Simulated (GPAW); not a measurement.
Two runs on TeWS (2H monolayer).

The cell holds 3 atoms: 1 W, 1 S and 1 Te. Cell: a = 3.288 Å, b = 3.288 Å, c = 14.400 Å, α = 90.0°, β = 90.0°, γ = 120.0°. Vacuum lies along c.

```
W S Te
1.0
     3.28822    0.00000    0.00000
    -1.64411    2.84768    0.00000
     0.00000    0.00000   14.40000
W S Te
1 1 1
Direct
  0.33333 0.66667 0.50975
  0.66667 0.33333 0.61183
  0.66667 0.33333 0.37841
```

The structure was relaxed with LDA. The runs that relaxed it are not among those shown. Spin-orbit coupling is left out unless a run names it.

The first (GPAW, one-shot HSE06 on LDA, PAW, 12×12×1 mesh, static) moved the gap on the mesh from 1.45 eV to 2.06 eV.

Question: What gap does the second give (GPAW, G0W0 on LDA, PAW, 12×12×1 mesh, 101 bands, screening to 48 eV, full frequency, Hilbert transform)?

2.37 eV, that is +0.31 eV from the first. The hybrid holds a fixed share of exchange, while G0W0 computes the screening of this system.

These stock PAW sets were not made for GW; the filled d or f shell of Te and W lies in the frozen core, which bears on start and correction.

In the G0W0 run levels were corrected at 3 k points alone, so a gap called «on the mesh» is the least over those, and an edge elsewhere would be missed.

Wall times in the study that this comes from, which may hold more runs than are used here (GPAW, TeWS, 3 atoms, k-mesh 12×12×1, cutoff 450 eV), all on 12 MPI ranks of Arm Neoverse V2, shared host:

| run | level | bands | screening cutoff | frequencies | wall time |
| --- | --- | --- | --- | --- | --- |
| SCF | LDA | – | – | – | 5.3 s |
| states at fixed density | LDA | 229 | – | – | 42 s |
| G0W0 | LDA | 101 | 48 eV | full frequency | 1.8 min |
| hybrid levels | HSE06 on LDA | – | – | – | 3.7 s |

Each time is that of one step. Some steps read the files of earlier runs, which need not all be listed here.

[Paths, hosts, dates, memory and timing lines, banners, echoed tables and standing remarks are left out of the program output.]

[Logs are printed without paths, hosts, clocks, repeated set-up lines and the standing remarks that a program may print on its own settings, such as how far it seeks lower states.]

[Runs of the session that timed out or met a known fault of the program may be left out.]

[Hosts, paths, dates, database ids (printed as entryN), source tags and the programs' standing remarks are cut or masked in the printed files.]
